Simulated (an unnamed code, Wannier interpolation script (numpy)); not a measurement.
# Spin Hall response of 1T MoTe2 monolayer, part 2 of 2

Wanted: a Wannier model of 1T MoTe2 monolayer with spin–orbit coupling and its spin Hall conductivity.

unnamed code; PBE, plane waves, spinors with spin–orbit coupling; Wannier interpolation.

So far. Step 5 (Topological invariants): The Z₂ index is 0: no edge states are protected by time reversal. But these bands overlap the next ones in energy by 0.06 eV, so the system conducts: the index belongs to the lowest 46 bands, and no quantised response follows. Step 6 (Overlaps and projections): The run wrote the overlaps, projections and energies for the next step.

## Step 7: Sums over the zone

Level of this step: Wannier interpolation of PBE plane-wave DFT on spinors with spin-orbit coupling, PAW potentials; rigid bands, intrinsic parts (Wannier interpolation script (numpy)).

Now the model is summed over the zone. Several meshes show the convergence; the finer ones use the symmetry of the state to skip equivalent points.

A script picks the subspace from the projections, lowers the spread by a short descent, and takes spin and orbital operators from the orthonormalised projections. Pairs of states closer than 0.02 eV are damped in the spin and orbital sums (the key broadening serves the optics alone). Meshes are rounded to multiples of the Wannier mesh, and the results are averaged over the point group, which imposes its zeros and equalities. The tops of the windows are set anew from the energies on the Wannier mesh. The cell holds 16.4 Å along the normal, vacuum included. Logs give S/cm of that cell; tables and results give the sheet's conductance, and components with a current or field along the normal have no meaning.

Input file berry.in:

```
seed = w
model = projections
fermi_energy = 3.25992
temperature = 100
threads = 4
electrons = 18
meshes = 55 55 1  115 115 1  175 175 1
reduce_mesh = true
outer_window = -10.17 12.83
frozen_window = -10.17 6.26
subspace_iterations = 15
spread_steps = 150
start = atomic
broadening = 0.2
bands_file = bands.tsv
path = 0 0 0  0.5 -0 -0  0.33333333 0.33333333 0  0 0 0
check_window = 1.5
```

On the command line:

```sh
> python berry.py berry.in
```

Log:

```text
Wannier interpolation of Berry-phase quantities

 bands 78, functions 28, k-points 25 (5 5 1), neighbours 8
 states in the outer window: 44 to 48; frozen: 22 to 26
 subspace: Omega_I = 47.5419 A^2 after 15 iterations; least singular value of the projections 2.88e-01; spread descent 150 steps; share on the trial orbitals 0.9834
 total spread 56.9496 A^2
   n      centre (A)                     spread (A^2)
   1    0.0012    0.0001    8.1850     4.7116
   2    0.0012    0.0005    8.1850     4.7140
   3   -0.0001    0.0000    8.1849     1.6341
   4   -0.0002    0.0004    8.1848     1.6344
   5    0.0005    0.0000    8.1850     1.8041
   6    0.0005    0.0000    8.1849     1.8035
[...]
sums are averaged over 24 operations of the point group (12 with time reversal)
 Fermi level of the model for 18 electrons at 100 K: 3.2808 eV (+21 meV from the typed one)

 bands on the path within 1.5 eV of the Fermi level: miss against the run's own, r.m.s. 41.9 meV, largest 168 meV (634 levels)
 model ready after 3 s

 anomalous Hall conductivity at the Fermi level (S/cm)
   mesh            T = 0: yz          zx          xy    |  T: yz          zx          xy       seconds   points summed
   55   55    1          0.0         0.0         0.0  |         0.0         0.0         0.0       1.0      3025
  115  115    1          0.0         0.0         0.0  |         0.0         0.0         0.0       0.5      1400
  175  175    1          0.0         0.0         0.0  |         0.0         0.0         0.0       1.0      3000
 mesh 55 55 1: spin Hall z:xy x:yz y:zx    -353.3       2.2      37.1; orbital    -275.6     156.2    1189.1; Nernst   0.000   0.000   0.000
 mesh 115 115 1: spin Hall z:xy x:yz y:zx    -379.9       1.4      37.8; orbital    -244.3     156.9    1172.3; Nernst   0.000   0.000   0.000
 mesh 175 175 1: spin Hall z:xy x:yz y:zx    -380.0       1.4      37.7; orbital    -246.4     157.0    1174.0; Nernst   0.000   0.000   0.000
 largest part removed by the averaging on the shifted mesh 55 55 1 (noise of model and mesh): ahc 3, shc 14, ohc 136

 at the Fermi level, T = 100 K: states below 18.000, density of states 1.289 /eV a cell
[...]
plasma energies xx yy zz (eV):    0.961    0.961    0.000
[...]
spin Hall conductivity ((hbar/e) S/cm); rows current, columns field
   x       -21.6        0.0        0.0
             0.0       21.6        1.4
             0.0      -37.7        0.0
   y         0.0       21.6       -1.4
            21.6        0.0        0.0
            37.7        0.0        0.0
   z         0.0     -380.0        0.0
           380.0        0.0        0.0
             0.0        0.0        0.0
 orbital (atom-centred) Hall conductivity ((hbar/e) S/cm); rows current, columns field
   x       159.5        0.0        0.0
             0.0     -159.5      157.0
             0.0    -1174.0        0.0
   y         0.0     -159.5     -157.0
          -159.5        0.0        0.0
          1174.0        0.0        0.0
   z         0.0     -246.4        0.0
           246.4        0.0        0.0
             0.0        0.0        0.0
[...]
done after 6 s
```

The job ended after 6.1 s (4 threads of Arm Neoverse V2, shared host; peak memory 0.16 GiB).

Counting electrons on the dense mesh moves the Fermi energy by +21 meV from the typed one; the mesh and smearing of the self-consistent run and the miss of the model all enter. All sums of the script use the moved value.

The model follows the run's bands within 1.5 eV of the Fermi energy to 42 meV r.m.s. and 168 meV at worst, inside the 50 and 400 meV that were set as limits.

Wannier model against the run's bands. The electronic bands at the labelled points (eV, zero at the Fermi level of the self-consistent run; # counts the bands kept):

| point | #11 | #12 | #13 | #14 | #15 | #16 | #17 | #18 |
| --- | --- | --- | --- | --- | --- | --- | --- | --- |
| Γ | -0.79 | -0.79 | -0.79 | -0.79 | 0.96 | 0.96 | 1.76 | 1.76 |
| 0.53 of the way | -1.55 | -1.54 | -1.11 | -1.10 | 0.39 | 0.39 | 1.07 | 1.07 |
| M | -1.92 | -1.91 | -0.61 | -0.61 | 0.61 | 0.61 | 0.81 | 0.81 |
| 0.53 of the way | -2.52 | -2.51 | -0.56 | -0.56 | 0.63 | 0.64 | 0.85 | 0.86 |
| K | -3.10 | -3.10 | 0.07 | 0.08 | 0.21 | 0.22 | 0.64 | 0.65 |
| 0.47 of the way | -1.81 | -1.81 | -0.68 | -0.68 | 0.09 | 0.09 | 0.89 | 0.90 |
| Γ | -0.79 | -0.79 | -0.79 | -0.79 | 0.96 | 0.96 | 1.76 | 1.76 |

The same for DFT:

| point | #11 | #12 | #13 | #14 | #15 | #16 | #17 | #18 |
| --- | --- | --- | --- | --- | --- | --- | --- | --- |
| Γ | -0.79 | -0.79 | -0.79 | -0.79 | 0.96 | 0.96 | 1.76 | 1.76 |
| M | -1.93 | -1.93 | -0.66 | -0.66 | 0.64 | 0.64 | 0.98 | 0.98 |
| K | -3.10 | -3.10 | 0.04 | 0.04 | 0.17 | 0.17 | 0.57 | 0.57 |
| Γ | -0.79 | -0.79 | -0.79 | -0.79 | 0.96 | 0.96 | 1.76 | 1.76 |

On the meshes from coarse to fine the spin Hall component z:xy at 100 K reads -1.493, -1.605 and -1.606 (hbar/e) e²/h. The last step changes it by under 1 %, so at the Fermi energy the sum has settled for this model.

T = 100 K, mesh [175, 175, 1]. The spin Hall conductivity, z:xy by shift of the Fermi energy, zero at the neutral filling:

| shift of the Fermi energy (eV) | spin Hall conductivity, z:xy ((hbar/e) e²/h) |
| --- | --- |
| -1.50 | -0.505 |
| -1.40 | -0.661 |
| -1.35 | -0.719 |
| -1.25 | -0.758 |
| -1.20 | -0.687 |
| -1.10 | -0.563 |
| -1.00 | -0.261 |
| -0.95 | -0.205 |
| -0.85 | -0.139 |
| -0.75 | -0.135 |
| -0.70 | -0.166 |
| -0.60 | -0.2 |
| -0.55 | -0.221 |
| -0.45 | -0.28 |
| -0.35 | -0.385 |
| -0.30 | -0.473 |
| -0.20 | -0.78 |
| -0.10 | -1.51 |
| -0.05 | -1.80 |
| 0.00 | -1.61 |
| 0.05 | -0.806 |
| 0.10 | -0.303 |
| 0.20 | -0.128 |
| 0.30 | -0.186 |
| 0.35 | -0.293 |
| 0.45 | -0.684 |
| 0.55 | -1.56 |
| 0.60 | -1.26 |
| 0.70 | 0.153 |
| 0.75 | 0.774 |
| 0.85 | 0.22 |
| 0.95 | 0.254 |
| 1.00 | 0.266 |
| 1.10 | 0.27 |
| 1.20 | 0.236 |
| 1.25 | 0.241 |
| 1.35 | 0.275 |
| 1.40 | 0.265 |
| 1.50 | 0.156 |

## Step 8: Size in conductance quanta

The log gives -380.0 (ħ/e) × S/cm for a cell 16.37 Å high. A sheet's conductance is that value times the height: -380.0 S/cm × 16.37×10⁻⁸ cm = -6.221×10⁻⁵ S. One quantum is e²/h = 3.874×10⁻⁵ S, so the sheet carries -1.606 (ħ/e) × e²/h, whatever the vacuum.

## Step 9: Results

| Item | Value |
| --- | --- |
| spin Hall conductivity z:xy (spin:current,field) at 100 K | -1.606 (hbar/e) e²/h |
| Wannier functions | 28, miss along the path 42 meV r.m.s. near the Fermi energy |
| direct gap above the lowest 46 bands | open |
| Z₂ index of the sheet | 0 |

The spin Hall conductivity z:xy is -1.61 (hbar/e) e²/h. Within ±1.0 eV this spin Hall component is largest in size, about -1.8, with the Fermi energy shifted by -0.05 eV, and it changes sign in that range; away from zero shift the mesh wasn't checked. The Z₂ index is 0: no edge states are protected by time reversal. But these bands overlap the next ones in energy by 0.06 eV, so the system conducts: the index belongs to the lowest 46 bands, and no quantised response follows. Only the intrinsic part is computed; wherever there are carriers, scattering adds side-jump and skew parts of either sign.

[Logs and program files are shortened in this print: banners, set-up blocks, solver, clock and traceback lines can be left out without a mark of their own.]

[Logs are printed without paths, hosts, clocks, repeated set-up lines and the standing remarks that a program may print on its own settings, such as how far it seeks lower states.]

[Hosts, paths, dates, database ids (printed as entryN), source tags and the programs' standing remarks are cut or masked in the printed files.]

[Where a cell is said to come from a database of computed structures, the database is the Materials Project.]

[Lattice constants of own cells that a recipe calls measured were typed without a cited source.]
